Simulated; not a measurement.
# Minibands of GaAs/InP superlattices, part 2 of 5

Wanted: band edges and complex bands along the stacking of GaAs/InP. The crystals are GaAs zinc blende(001) and InP zinc blende(001), on a common net of side 4.066 Å (+0.0 % and -3.5 % against typed lattice constants near PBE's). Layer spacings come from each crystal relaxed along the normal on that net, and the joins take bond lengths estimated from both crystals. The stacks are then relaxed. The first steps treat the bulk crystals alone. r2SCAN has lattice constants of its own, so the true strain differs.

r2SCAN DFT, plane waves, PAW files (the session's first sound run).

So far, gap on the k-mesh (eV): step 3 (band edges, strain 0, crystal GaAs zinc blende(001)) 0.724.

## Step 4: Relaxing along the normal, strain -0.0352, crystal InP zinc blende(001)

System of this step: InP. It takes space group I-4m2 (No. 119, tetragonal). The conventional cell has a = 4.066 Å, b = 4.066 Å, c = 6.107 Å, α = 90.00°, β = 90.00°, γ = 90.00°. In has 4 P at 2.54 Å nearest. Nearest to P lie 4 In at 2.54 Å. Farther neighbours are not listed.

The crystal is held to the common net and relaxed along the normal.

Input file input.yaml:

```yaml
crystal:
  lattice:
    - [4.066, 0.0, 0.0]
    - [0.0, 4.066, 0.0]
    - [0.0, 0.0, 6.1068653588]
  atoms:
    - { symbol: In, position: [0.0, 0.0, 0.0] }
    - { symbol: P, position: [0.5, 0.0, 0.25] }
    - { symbol: In, position: [0.5, 0.5, 0.5] }
    - { symbol: P, position: [0.0, 0.5, 0.75] }
kpoints:
  mp_grid: { grid: [6, 6, 4] }
scf:
  occupations: { method: fixed }
  max_iter: 120
hamiltonian:
  xc: r2scan
output: {}
relax:
  f_tol: 0.01
  max_steps: 40
  cell: { fix: [a, b, angles] }
```

Run with:

```console
$ dft run input.yaml --threads 4 --pin off --max-ram 10240MiB --backend cpu --events-out ev --progress --plain --runs-dir out
```

Numbers of over 12 decimals in the logs are rounded to 6 here.

The program printed:

```text
[...]
Crystal: 4 atoms, lattice volume = 100.961 Å³
Basis set: ecut = 500 eV, 2599 PW (Γ), exchange–correlation on 120×120×180 points (64 copies of the dense FFT grid, shifted against one another)
Bands: 22, of which v1, the nominal top of the filled ones, is band 18 counted from 1 (17 counted from 0)
Symmetry: 16 space group operations
[...]
k-points: 30 of 144 (time reversal used)
[...]
SCF iter   1: F=—  HF=-12743.408152 eV  |F-HF|=—  |Δ(HF+E_count)|=         —  Δρ=6.70e-3  dr2=3.43e-2  dr2_τ=2.22e-2  ethr=1.77e-3  ⟨swp⟩=5.0  Hψ=3023  notcnv=0  defer=56
[...]
SCF iter   6: F=-12743.423862 eV  HF=-12743.423862 eV  |F-HF|=5.25e-9  |Δ(HF+E_count)|=   1.27e-8  Δρ=3.36e-6  dr2=1.54e-8  dr2_τ=5.40e-10  ethr=2.78e-10  ⟨swp⟩=5.6  Hψ=2630  notcnv=0
SCF 1 converged in 6 iterations: F = -12743.423862 eV  dr2 = 1.54e-8
[...]
relax step   1: F+E_penalty+E_count = -12743.42386229 eV  Δ(F+E_penalty+E_count) = +0.000e0 eV  max|allowed force component| = 1.865e-16 eV/Å  Δτ_max = 0.0000 Å  P = +1.370 GPa  Ω = 100.961 Å³  fix = [a, b, alpha, beta, gamma]  reactions: a +2.394, b +2.394 GPa  (6 SCF iters, dr2 threshold 1.00e-7 eV, accepted)
Crystal: 4 atoms, lattice volume = 100.238 Å³
Basis set: ecut = 500 eV, 2575 PW (Γ), exchange–correlation on 120×120×180 points (64 copies of the dense FFT grid, shifted against one another)
[...]
SCF iter   7: F=-12743.425112 eV  HF=-12743.425112 eV  |F-HF|=5.13e-8  |Δ(HF+E_count)|=   2.63e-8  Δρ=1.06e-5  dr2=1.57e-7  dr2_τ=1.28e-9  ethr=1.11e-9  ⟨swp⟩=4.4  Hψ=2080  notcnv=0
SCF 2 converged in 7 iterations: F = -12743.425112 eV  dr2 = 1.57e-7
relax step   2: F+E_penalty+E_count = -12743.42511226 eV  Δ(F+E_penalty+E_count) = -1.250e-3 eV  max|allowed force component| = 1.596e-16 eV/Å  Δτ_max = 0.0000 Å  P = +1.936 GPa  Ω = 100.238 Å³  energy of the carried Pulay correction = +6.918e-5 eV  fix = [a, b, alpha, beta, gamma]  reactions: a +2.824, b +2.824 GPa  (7 SCF iters, dr2 threshold 4.00e-7 eV, accepted)
Crystal: 4 atoms, lattice volume = 100.375 Å³
Basis set: ecut = 500 eV, 2591 PW (Γ), exchange–correlation on 120×120×180 points (64 copies of the dense FFT grid, shifted against one another)
[...]
SCF iter   5: F=-12743.425167 eV  HF=-12743.425167 eV  |F-HF|=1.86e-8  |Δ(HF+E_count)|=   1.72e-8  Δρ=5.09e-6  dr2=4.21e-8  dr2_τ=4.47e-10  ethr=1.75e-10  ⟨swp⟩=4.8  Hψ=2108  notcnv=0
SCF 3 converged in 5 iterations: F = -12743.425167 eV  dr2 = 4.21e-8
relax step   3: F+E_penalty+E_count = -12743.42516650 eV  Δ(F+E_penalty+E_count) = -5.424e-5 eV  max|allowed force component| = 9.021e-17 eV/Å  Δτ_max = 0.0000 Å  P = +1.827 GPa  Ω = 100.375 Å³  energy of the carried Pulay correction = +5.604e-5 eV  fix = [a, b, alpha, beta, gamma]  reactions: a +2.741, b +2.741 GPa  (5 SCF iters, dr2 threshold 6.30e-8 eV, accepted)
[...]
SCF iter   4: F=-12743.425108 eV  HF=-12743.425108 eV  |F-HF|=0.00e0  |Δ(HF+E_count)|=  4.86e-10  Δρ=1.54e-7  dr2=1.90e-11  dr2_τ=3.54e-12  ethr=1.00e-12  ⟨swp⟩=3.7  Hψ=3144  notcnv=0
SCF 4 converged in 4 iterations: F = -12743.425108 eV  dr2 = 1.90e-11
relax step   4: F+E_penalty+E_count = -12743.42510815 eV  Δ(F+E_penalty+E_count) = +5.835e-5 eV  max|allowed force component| = 1.076e-16 eV/Å  Δτ_max = 0.0000 Å  P = +1.827 GPa  Ω = 100.375 Å³  fix = [a, b, alpha, beta, gamma]  reactions: a +2.741, b +2.741 GPa  stress off target by 1.95e-3 GPa on what of the cell is left free  SCF on the basis re-selected at this cell (its energy is not comparable with the rows above)  (4 SCF iters)
[...]
SCF converged after 4 iterations
Free energy (F): -12743.425108 eV
[...]
Internal energy: -12743.425108 eV  (E = F + TS)
E sigma→0 (E₀):  -12743.425108 eV
Fermi energy:    6.953206 eV
[...]
--- Stress (GPa, compression-positive) ---
        2.741018       0.000000       0.000000
        0.000000       2.741018       0.000000
        0.000000       0.000000      -0.001954
  P = ⅓ Tr σ = 1.8267 GPa (18.267 kbar)
--- Relaxed structure (3 steps of the walk, 3 accepted, 1 SCFs on fresh bases) ---
[...]
cell:  # Å, volume = 100.3748 Å³
    - [4.066, 0, 0]
    - [0, 4.066, 0]
    - [0, 0, 6.071414]
  atoms:
    - { symbol: In, position: [0, 0, 0] }
    - { symbol: P, position: [0.5, 0, 0.250000] }
    - { symbol: In, position: [0.5, 0.5, 0.500000] }
    - { symbol: P, position: [0, 0.5, 0.750000] }
```

Elapsed: 11 s, on 4 threads of Arm Neoverse V2, shared host; peak memory 0.5 GiB; 41 s of CPU time.

Relaxation path:

```tsv
step	energy less that of the first step (eV)	largest force component (eV/Å)	pressure (GPa)	volume (Å³)
1	0.0000	0.0000	1.37	100.96
2	-0.0013	0.0000	1.94	100.24
3	-0.0013	0.0000	1.83	100.37
4*	-0.0012	0.0000	1.83	100.37
```

Relaxation steps marked * repeat the geometry before them on a plane-wave basis chosen anew for their cell, so energy and pressure can jump there.

Forces are held to the 16 operations that the run works with; a distortion that breaks them can't arise in this run.

```tsv
conventional cell, symmetrised	before	after	change
a (Å)	4.066	4.066	+0.0 %
b (Å)	4.066	4.066	+0.0 %
c (Å)	6.107	6.071	-0.6 %
volume (Å³/atom)	25.24	25.09	-0.6 %
```

Final coordinates:

```xyz
4
Lattice="4.0660 0.0000 0.0000 0.0000 4.0660 0.0000 0.0000 0.0000 6.0714" Properties=species:S:1:pos:R:3 pbc="T T T"
In    0.0000    0.0000    0.0000
P     2.0330    0.0000    1.5179
In    2.0330    2.0330    3.0357
P     0.0000    2.0330    4.5536
```

This step gave:

| Property | Result |
| --- | --- |
| free energy | -12743.4251 eV |
| Fermi energy | 6.953 eV |
| pressure | 1.827 GPa |

## Step 5: Band edges, strain -0.0352, crystal InP zinc blende(001)

The band edges of the next crystal.

input.yaml: that of step 4 with these lines changed.

```diff
@@ -4,3 +4,3 @@
     - [0.0, 4.066, 0.0]
-    - [0.0, 0.0, 6.1068653588]
+    - [0.0, 0.0, 6.0714138115]
   atoms:
@@ -12,2 +12,3 @@
   mp_grid: { grid: [6, 6, 4] }
+  band_path: { path: [VBM, CBM], npoints: 24 }
 scf:
@@ -17,6 +18,7 @@
   xc: r2scan
-output: {}
-relax:
-  f_tol: 0.01
-  max_steps: 40
-  cell: { fix: [a, b, angles] }
+output:
+  eigenvalues: true
+checkpoint:
+  write: InP.run
+  compress: false
+  write_wavefunctions: false
```

The program printed:

```text
[...]
Crystal: 4 atoms, lattice volume = 100.375 Å³
Basis set: ecut = 500 eV, 2591 PW (Γ), exchange–correlation on 120×120×180 points (64 copies of the dense FFT grid, shifted against one another)
Bands: 22, of which v1, the nominal top of the filled ones, is band 18 counted from 1 (17 counted from 0)
Symmetry: 16 space group operations
[...]
k-points: 30 of 144 (time reversal used)
[...]
SCF iter   1: F=—  HF=-12743.408506 eV  |F-HF|=—  |Δ(HF+E_count)|=         —  Δρ=6.73e-3  dr2=3.45e-2  dr2_τ=2.27e-2  ethr=1.77e-3  ⟨swp⟩=5.1  Hψ=3007  notcnv=0  defer=59
[...]
SCF iter   6: F=-12743.425108 eV  HF=-12743.425108 eV  |F-HF|=3.08e-9  |Δ(HF+E_count)|=   3.20e-8  Δρ=4.01e-6  dr2=2.19e-8  dr2_τ=1.41e-9  ethr=2.78e-10  ⟨swp⟩=7.9  Hψ=3231  notcnv=0
SCF 1 converged in 6 iterations: F = -12743.425108 eV  dr2 = 2.19e-8
[...]
SCF converged after 6 iterations
Free energy (F): -12743.425108 eV
[...]
Internal energy: -12743.425108 eV  (E = F + TS)
E sigma→0 (E₀):  -12743.425108 eV
Fermi energy:    6.953256 eV
[...]
--- Band table (eV; the first three rows and the last of 30) ---
  k-point 0: bands = [... 14 lower, 4.6592, 6.6585, 6.9533, 6.9533, 8.0215, 9.0853, 9.7425, 11.2689]
  k-point 1: bands = [... 14 lower, 4.8970, 5.2096, 6.4442, 6.4442, 9.2713, 9.3733, 10.0174, 10.7733]
  k-point 2: bands = [... 14 lower, 5.5596, 5.5596, 5.5596, 5.5596, 9.8627, 9.8627, 10.3774, 10.3774]
  k-point 29: bands = [... 14 lower, 3.7831, 3.7831, 3.8482, 3.8482, 11.1993, 11.1993, 11.3379, 11.3379]
```

The job ended after 10 s (4 threads; peak memory 0.49 GiB; 40 s of CPU time).

Numbers from this step:

```
gap on the k-mesh : 1.068 eV
gap on path       : 1.068 eV, by band count; negative where bands overlap
```

Levels at VBM (eV): -6.22, -2.29, -2.29, -0.29, 0.00, 0.00, 1.07, 2.13, 2.79, 4.32.

The searched edges give 1.07 eV, as on the mesh.

## Step 6: Relaxation, stack GaAs 4 / InP 8, atomic layers of each crystal 4×8

System of this step: GaAs (4) / InP (8). The cell holds 12 atoms: 2 As, 2 Ga, 4 P and 4 In. Its edges and angles: a = 4.066 Å, b = 4.066 Å, c = 17.698 Å, α = 90.0°, β = 90.0°, γ = 90.0°. Regions: 0: GaAs, 4 atoms (2 As and 2 Ga); 1: InP, 8 atoms (4 P and 4 In). The structure's axis is c.

The stack is relaxed at a fixed cell, since the spacings at the joins were only estimated. The total length stays as laid.

Input file input.yaml:

```yaml
crystal:
  lattice:
    - [4.066, 0.0, 0.0]
    - [0.0, 4.066, 0.0]
    - [0.0, 0.0, 17.698186062]
  atoms:
    - { symbol: As, position: [0.5, 0.0, 0.0] }
    - { symbol: Ga, position: [0.5, 0.5, 0.0789533543] }
    - { symbol: As, position: [0.0, 0.5, 0.1579067087] }
    - { symbol: Ga, position: [0.0, 0.0, 0.236860063] }
    - { symbol: P, position: [0.5, 0.0, 0.3025574998] }
    - { symbol: In, position: [0.5, 0.5, 0.3883207214] }
    - { symbol: P, position: [0.0, 0.5, 0.4740839429] }
    - { symbol: In, position: [0.0, 0.0, 0.5598471645] }
    - { symbol: P, position: [0.5, 0.0, 0.6456103861] }
    - { symbol: In, position: [0.5, 0.5, 0.7313736077] }
    - { symbol: P, position: [0.0, 0.5, 0.8171368293] }
    - { symbol: In, position: [0.0, 0.0, 0.9029000509] }
kpoints:
  mp_grid: { grid: [6, 6, 2] }
scf:
  occupations: { method: fixed }
  max_iter: 120
hamiltonian:
  xc: r2scan
output:
  eigenvalues: false
  forces: true
relax:
  f_tol: 0.02
  max_steps: 40
```

The program printed:

```text
settings of this run that can trade accuracy for cost: output.eigenvalues: false. Do not mix this run's numbers with those of runs without the same settings; the input reference describes each key
[...]
Crystal: 12 atoms, lattice volume = 292.593 Å³
Basis set: ecut = 500 eV, 7473 PW (Γ), exchange–correlation on 120×120×540 points (64 copies of the dense FFT grid, shifted against one another)
Bands: 77, of which v1, the nominal top of the filled ones, is band 64 counted from 1 (63 counted from 0)
Symmetry: 4 space group operations
[...]
k-points: 32 of 72
[...]
SCF iter   1: F=—  HF=-42798.193305 eV  |F-HF|=—  |Δ(HF+E_count)|=         —  Δρ=7.20e-3  dr2=1.13e-1  dr2_τ=5.37e-2  ethr=1.77e-3  ⟨swp⟩=5.5  Hψ=8644  notcnv=0  defer=330
[...]
SCF iter   6: F=-42798.239689 eV  HF=-42798.239689 eV  |F-HF|=6.50e-7  |Δ(HF+E_count)|=   1.32e-6  Δρ=4.11e-5  dr2=8.72e-6  dr2_τ=1.74e-7  ethr=7.81e-9  ⟨swp⟩=3.3  Hψ=10604  notcnv=0
SCF 1 converged in 6 iterations: F = -42798.239689 eV  dr2 = 8.72e-6
[...]
relax step   1: F+E_penalty+E_count = -42798.23968919 eV  Δ(F+E_penalty+E_count) = +0.000e0 eV  max|allowed force component| = 7.778e-1 eV/Å  Δτ_max = 0.0000 Å  (6 SCF iters, dr2 threshold 1.00e-5 eV, accepted)
[...]
SCF iter   6: F=-42798.267040 eV  HF=-42798.267047 eV  |F-HF|=7.12e-6  |Δ(HF+E_count)|=   3.67e-5  Δρ=4.23e-5  dr2=1.59e-5  dr2_τ=2.04e-7  ethr=2.95e-8  ⟨swp⟩=5.0  Hψ=8747  notcnv=0
SCF 2 converged in 6 iterations: F = -42798.267040 eV  dr2 = 1.59e-5
relax step   2: F+E_penalty+E_count = -42798.26704008 eV  Δ(F+E_penalty+E_count) = -2.735e-2 eV  max|allowed force component| = 8.230e-1 eV/Å  Δτ_max = 0.1354 Å  (6 SCF iters, dr2 threshold 3.78e-5 eV, accepted)
SCF iter   1: F=—  HF=-42798.180748 eV  |F-HF|=—  |Δ(HF+E_count)|=         —  Δρ=3.71e-3  dr2=2.30e-2  dr2_τ=1.30e-1  ethr=1.85e-4  ⟨swp⟩=5.6  Hψ=5780  notcnv=0  defer=350
[...]
SCF iter   5: F=-42798.319610 eV  HF=-42798.319607 eV  |F-HF|=3.35e-6  |Δ(HF+E_count)|=   7.51e-5  Δρ=7.03e-5  dr2=1.32e-5  dr2_τ=4.72e-7  ethr=3.31e-8  ⟨swp⟩=3.5  Hψ=9482  notcnv=0
SCF 3 converged in 5 iterations: F = -42798.319610 eV  dr2 = 1.32e-5
relax step   3: F+E_penalty+E_count = -42798.31961047 eV  Δ(F+E_penalty+E_count) = -5.257e-2 eV  max|allowed force component| = 1.346e-1 eV/Å  Δτ_max = 0.0533 Å  (5 SCF iters, dr2 threshold 4.23e-5 eV, accepted)
[...]
relax step   4: F+E_penalty+E_count = -42798.32104081 eV  Δ(F+E_penalty+E_count) = -1.430e-3 eV  max|allowed force component| = 3.752e-2 eV/Å  Δτ_max = 0.0123 Å  (5 SCF iters, dr2 threshold 1.13e-6 eV, accepted)
SCF iter   1: F=—  HF=-42798.320812 eV  |F-HF|=—  |Δ(HF+E_count)|=         —  Δρ=1.90e-4  dr2=7.58e-5  dr2_τ=2.70e-4  ethr=4.07e-7  ⟨swp⟩=3.2  Hψ=5120  notcnv=0  defer=352
[...]
SCF iter   5: F=-42798.321141 eV  HF=-42798.321141 eV  |F-HF|=1.46e-8  |Δ(HF+E_count)|=   1.49e-7  Δρ=3.43e-6  dr2=6.68e-8  dr2_τ=1.61e-9  ethr=7.81e-11  ⟨swp⟩=3.8  Hψ=9657  notcnv=0
SCF 5 converged in 5 iterations: F = -42798.321141 eV  dr2 = 6.68e-8
relax step   5: F+E_penalty+E_count = -42798.32114093 eV  Δ(F+E_penalty+E_count) = -1.001e-4 eV  max|allowed force component| = 3.246e-3 eV/Å  Δτ_max = 0.0028 Å  (5 SCF iters, accepted)
[...]
SCF iter   2: F=-42798.321141 eV  HF=-42798.321141 eV  |F-HF|=8.10e-9  |Δ(HF+E_count)|=   7.37e-9  Δρ=2.01e-6  dr2=1.36e-8  dr2_τ=1.88e-10  ethr=5.22e-11  ⟨swp⟩=4.4  Hψ=7253  notcnv=0
SCF 6 converged in 2 iterations: F = -42798.321141 eV  dr2 = 1.36e-8
SCF converged after 2 iterations
Free energy (F): -42798.321141 eV
[...]
Internal energy: -42798.321141 eV  (E = F + TS)
E sigma→0 (E₀):  -42798.321141 eV
Fermi energy:    7.278553 eV
[...]
--- Forces (eV/Å), atoms counted from 1 ---
  atom   1  As     0.00000000     0.00000000     0.00175917
  atom   2  Ga    -0.00000000     0.00000000    -0.00218553
  atom   3  As     0.00000000     0.00000000     0.00176280
  atom   4  Ga    -0.00000000     0.00000000    -0.00020565
  atom   5  P     -0.00000000     0.00000000    -0.00134097
  atom   6  In     0.00000000     0.00000000     0.00244683
  atom   7  P     -0.00000000     0.00000000    -0.00284648
  atom   8  In     0.00000000     0.00000000     0.00321983
  atom   9  P     -0.00000000     0.00000000    -0.00307421
  atom  10  In     0.00000000     0.00000000     0.00192071
  atom  11  P     -0.00000000     0.00000000    -0.00121468
  atom  12  In    -0.00000000     0.00000000    -0.00025182
  max |Σ_I F_I| component: 1.00e-5 eV/Å
--- Relaxed structure (5 steps of the walk, 5 accepted, 0 SCFs on fresh bases) ---
  F+E_penalty+E_count = -42798.32114093 eV   max|allowed force component| = 3.246e-3 eV/Å
  atoms:
    - { symbol: As, position: [0.500000, 0.0, -0.00349215] }
    - { symbol: Ga, position: [0.500000, 0.500000, 0.074535] }
    - { symbol: As, position: [-3.3283981241984768e-18, 0.500000, 0.153315] }
    - { symbol: Ga, position: [-3.4503154788663233e-18, 0.0, 0.232100] }
    - { symbol: P, position: [0.500000, 0.0, 0.304724] }
    - { symbol: In, position: [0.500000, 0.500000, 0.391010] }
    - { symbol: P, position: [1.787268199606776e-18, 0.500000, 0.476550] }
    - { symbol: In, position: [1.6445894270347231e-18, 0.0, 0.562116] }
    - { symbol: P, position: [0.500000, 0.0, 0.647746] }
    - { symbol: In, position: [0.500000, 0.500000, 0.733320] }
    - { symbol: P, position: [1.3780509587317294e-18, 0.500000, 0.819038] }
    - { symbol: In, position: [1.2244909040835634e-18, 0.0, 0.904589] }
[...]
```

It took 1.9 min on 4 threads; peak memory 1.5 GiB.

Step by step:

```tsv
step	energy less that of the first step (eV)	largest force component (eV/Å)
1	0.0000	0.7778
2	-0.0274	0.8230
3	-0.0799	0.1346
4	-0.0814	0.0375
5	-0.0815	0.0032
```

Forces are held to the 4 operations that the run works with; a distortion that breaks them can't arise in this run.

The atoms that moved most (Å):

```tsv
atom	dx	dy	dz	length
Ga4	0.000	0.000	-0.084	0.084
As3	0.000	0.000	-0.081	0.081
Ga2	0.000	0.000	-0.078	0.078
As1	0.000	0.000	-0.062	0.062
In6	0.000	0.000	0.048	0.048
P7	0.000	0.000	0.044	0.044
In8	0.000	0.000	0.040	0.040
P5	0.000	0.000	0.038	0.038
```

Numbers from this step:

* free energy: -42798.3211 eV
* Fermi energy: 7.279 eV

The largest force component on a free atom ends at 0.0032 eV/Å.

(Continued in part 3 of 5.)

[Logs are printed without paths, hosts, clocks, repeated set-up lines and the standing remarks that a program may print on its own settings, such as how far it seeks lower states.]

[Hosts, paths, dates, database ids (printed as entryN), source tags and the programs' standing remarks are cut or masked in the printed files.]
